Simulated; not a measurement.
# Simulated STM of Ru(0001)-(2x2)-Cl, hcp site, part 2 of 2

What would an STM show on Ru(0001)-(2x2)-Cl, hcp site at several biases?

Plane-wave DFT, r2SCAN, built-in PAW (the session's first sound run).

So far, work function, upper face (eV): step 2 (relaxation) 4.88; step 3 (band densities for the images) 4.87.

## Step 4: A changed input

A run with a changed input: it repeats the earlier run that gave the images with kpoints.mp_grid.grid from [12, 12, 1] to [3, 3, 1]; its output block differs too.

Contents of input.yaml:

```yaml
crystal:
  lattice:
    - [5.4, 0.0, 0.0]
    - [2.7, 4.6765371804, 0.0]
    - [0.0, 0.0, 25.4067863024]
  atoms:
    - { symbol: Ru, position: [0.3333333333, 0.3333333333, 0.3345562835] }
    - { symbol: Ru, position: [0.3333333333, 0.8333333333, 0.3345562835] }
    - { symbol: Ru, position: [0.8333333333, 0.3333333333, 0.3345562835] }
    - { symbol: Ru, position: [0.8333333333, 0.8333333333, 0.3345562835] }
    - { symbol: Ru, position: [0.0, 0.0, 0.4187227725] }
    - { symbol: Ru, position: [0.0, 0.5, 0.4187227725] }
    - { symbol: Ru, position: [0.5, 0.0, 0.4187227725] }
    - { symbol: Ru, position: [0.5, 0.5, 0.4187227725] }
    - { symbol: Ru, position: [0.3333333333, 0.3333333333, 0.5019476925] }
    - { symbol: Ru, position: [0.3352589729, 0.8323705135, 0.5030027878] }
    - { symbol: Ru, position: [0.8323705135, 0.3352589729, 0.5030027878] }
    - { symbol: Ru, position: [0.8323705135, 0.8323705135, 0.5030027878] }
    - { symbol: Ru, position: [0.0, 0.0, 0.5821493034] }
    - { symbol: Ru, position: [0.0044989008, 0.4977505496, 0.5839104436] }
    - { symbol: Ru, position: [0.4977505496, 0.0044989008, 0.5839104436] }
    - { symbol: Ru, position: [0.4977505496, 0.4977505496, 0.5839104436] }
    - { symbol: Cl, position: [0.3333333333, 0.3333333333, 0.6609676651] }
kpoints:
  mp_grid: { grid: [3, 3, 1] }
hamiltonian:
  xc: r2scan
scf:
  occupations: { method: fermi_dirac, width: 0.05 }
  convergence: { dr2_threshold: 1.0e-09 }
  n_extra_bands: 33
efield:
  axis: 3
  dipole_correction: true
  ramp_position: 0.97
  ramp_width: 0.06
output:
  band_densities: [{ e_range: [-0.7, 0] }, { e_range: [0, 0.7] }]
  write_potential: true
  write_density: true
  volumetric_format: npy
```

The run is started by

```bash
dft run input.yaml --threads 4 --pin off --max-ram 12288MiB --backend cpu --events-out ev --progress --plain --runs-dir out
```

It took 47 s on 4 threads of Arm Neoverse V1, shared host; peak memory 2.7 GiB; 3.1 min of CPU time.

```
                                    quantity  this run  earlier run  difference
              work function, upper face (eV)     4.799        4.866      -0.066
              work function, lower face (eV)     4.879        5.001       -0.12
               dipole along the normal (e·Å)   0.01108      0.01893     -0.0078
              decay constant at -0.7 V (Å⁻¹)     1.369        1.356       0.012
corrugation at -0.7 V, setpoint from 3 Å (Å)     1.296       0.9494        0.35
              decay constant at +0.7 V (Å⁻¹)     1.208        1.228      -0.020
corrugation at +0.7 V, setpoint from 3 Å (Å)    0.9778       0.9499       0.028
```

What moves beyond 0.01 in its unit (for the dipole 0.5 % and 5e-5 e·Å, for corrugations under 0.1 Å a tenth of their size): dipole along the normal (-0.00784 e·Å), corrugation at -0.7 V, setpoint from 3 Å (+0.346 Å), work function, lower face (-0.122 eV), work function, upper face (-0.0663 eV) and corrugation at +0.7 V, setpoint from 3 Å (+0.0278 Å), among others.

The change shows in the results, which are not taken further.

## Step 5: The same run with other settings: scf.n_extra_bands = 32

Another changed input: it repeats the earlier run that gave the images with scf.n_extra_bands from 33 to 32; its output block differs too.

Changes to input.yaml since step 4:

```diff
@@ -24,3 +24,3 @@
 kpoints:
-  mp_grid: { grid: [3, 3, 1] }
+  mp_grid: { grid: [12, 12, 1] }
 hamiltonian:
@@ -30,3 +30,3 @@
   convergence: { dr2_threshold: 1.0e-09 }
-  n_extra_bands: 33
+  n_extra_bands: 32
 efield:
```

Wall time 4.4 min (4 threads); peak memory 5 GiB.

Numbers from this step:

- dipole along the normal: 0.01894 e·Å
- step between the vacuum levels: -0.1357 eV

Tip height over the top atom over a1 and a2. Constant current at the density 4.158e-06 e/Å^3, sample bias -0.7 V.

Ten even steps from '_' (2.48 Å) to '@' (3.42 Å):
```
__________..::--============--::..______
____________..::::----------::::..______
____________......::::::::::::......____
........................................
::--------::::::....................::::
--==========----::::..............::::--
==++++****++++====--::............::--==
++****######****++==--::..........::--==
++**####%%%%####**++==--::........::--==
**####%%%%%%%%%%####**==--::......::--==
++##%%%%@@@@@@@@%%%%##++==--::....::--==
++**##%%@@@@@@@@@@%%##**++==::......::==
==**##%%@@@@@@@@@@@@%%##**==--::....::--
--++**##%%@@@@@@@@@@%%##**++--::......::
::==++##%%%%@@@@@@@@%%%%##++==::..____..
..--==**##%%%%@@@@@@%%%%##**==--..______
__..--==**####%%%%%%%%####**==--..______
____..--==++**####%%####**++==--..______
______..--==++****####****++==--..______
________..::--==++++**++++==--::..______
```
Columns: a1 from 0 to 0.95; rows upwards: a2 from 0 to 0.95.

Tip height over the top atom over a1 and a2. Constant current at the density 5.477e-06 e/Å^3, sample bias +0.7 V.

Values in Å, 12 rows by 16 columns, each cell a mean:
```
2.80 2.80 2.79 2.77 2.76 2.77 2.79 2.81 2.83 2.82 2.81 2.78 2.76 2.76 2.77 2.79
2.81 2.82 2.81 2.79 2.74 2.69 2.66 2.64 2.63 2.63 2.62 2.63 2.64 2.68 2.72 2.77
2.85 2.88 2.89 2.87 2.81 2.73 2.65 2.58 2.52 2.50 2.50 2.51 2.55 2.61 2.69 2.77
2.92 2.99 3.03 3.03 2.98 2.91 2.81 2.69 2.56 2.49 2.46 2.46 2.49 2.57 2.68 2.80
2.99 3.09 3.14 3.17 3.15 3.10 3.01 2.89 2.72 2.59 2.50 2.47 2.49 2.56 2.69 2.84
3.03 3.14 3.22 3.27 3.28 3.25 3.19 3.09 2.93 2.77 2.63 2.53 2.51 2.57 2.69 2.85
3.02 3.15 3.25 3.32 3.36 3.36 3.32 3.25 3.13 2.99 2.83 2.68 2.59 2.60 2.69 2.83
2.96 3.10 3.22 3.31 3.38 3.39 3.38 3.33 3.24 3.12 2.98 2.83 2.70 2.66 2.69 2.79
2.89 3.02 3.15 3.25 3.34 3.37 3.38 3.36 3.29 3.20 3.08 2.95 2.81 2.74 2.73 2.77
2.83 2.91 3.01 3.12 3.22 3.28 3.31 3.31 3.27 3.21 3.12 3.01 2.89 2.81 2.78 2.78
2.81 2.84 2.90 2.97 3.07 3.14 3.19 3.21 3.19 3.15 3.08 3.00 2.90 2.84 2.81 2.80
2.80 2.81 2.82 2.84 2.90 2.96 3.01 3.04 3.05 3.03 2.99 2.93 2.86 2.82 2.81 2.80
```
Columns: a1 from 0 to 0.95; rows upwards: a2 from 0 to 0.95.

```
                                    quantity  this run  earlier run  difference
              work function, upper face (eV)     4.866        4.866     -4.3e-5
              work function, lower face (eV)     5.001        5.001      3.9e-5
               dipole along the normal (e·Å)   0.01894      0.01893      1.2e-5
              decay constant at -0.7 V (Å⁻¹)     1.356        1.356     -4.6e-6
corrugation at -0.7 V, setpoint from 3 Å (Å)    0.9494       0.9494     -1.3e-6
              decay constant at +0.7 V (Å⁻¹)     1.228        1.228     -9.1e-6
corrugation at +0.7 V, setpoint from 3 Å (Å)    0.9499       0.9499     -6.9e-6
```

Nothing in the table moves by 0.01 in its unit (for the dipole 0.5 % and 5e-5 e·Å). The run took 17 SCF cycles against 18.

## Step 6: Outcome

| Item | Value |
| --- | --- |
| work function | 4.87 eV |
| filled states, sample bias -0.2 V, setpoint the mean density at 3 Å | corrugation 0.81 Å, highest over Cl |
| filled states, sample bias -0.2 V, setpoint the mean density at 4.5 Å | corrugation 0.62 Å, highest over Cl |
| filled states, sample bias -0.7 V, setpoint the mean density at 3 Å | corrugation 0.95 Å, highest over Cl |
| filled states, sample bias -0.7 V, setpoint the mean density at 4.5 Å | corrugation 0.73 Å, highest over Cl |
| filled states, sample bias -1.5 V, setpoint the mean density at 3 Å | corrugation 1.1 Å, highest over Cl |
| filled states, sample bias -1.5 V, setpoint the mean density at 4.5 Å | corrugation 0.80 Å, highest over Cl |
| empty states, sample bias +0.2 V, setpoint the mean density at 3 Å | corrugation 0.82 Å, highest over Cl |
| empty states, sample bias +0.2 V, setpoint the mean density at 4.5 Å | corrugation 0.56 Å, highest over Cl |
| empty states, sample bias +0.7 V, setpoint the mean density at 3 Å | corrugation 0.95 Å, highest over Cl |
| empty states, sample bias +0.7 V, setpoint the mean density at 4.5 Å | corrugation 0.60 Å, highest over Cl |
| empty states, sample bias +1.5 V, setpoint the mean density at 3 Å | corrugation 0.99 Å, highest over Cl |
| empty states, sample bias +1.5 V, setpoint the mean density at 4.5 Å | corrugation 0.53 Å, highest over Cl |

The bright spots lie over Cl in the filled states and over Cl in the empty states, with corrugations from 0.53 to 1.1 Å. Between 3 and 5 Å the density falls as exp(−2κz) with κ from 1.15 to 1.39 Å⁻¹, so the current drops by a factor of 10 to 16 per ångström. The Tersoff-Hamann model takes an s-wave tip and leaves out forces between tip and sample. The in-plane cell was held at the value typed in, not relaxed. Spin-orbit coupling is left out, which matters for the bands of elements this heavy.

[Logs are printed without paths, hosts, clocks, repeated set-up lines and the standing remarks that a program may print on its own settings, such as how far it seeks lower states.]

[Hosts, paths, dates, database ids (printed as entryN), source tags and the programs' standing remarks are cut or masked in the printed files.]
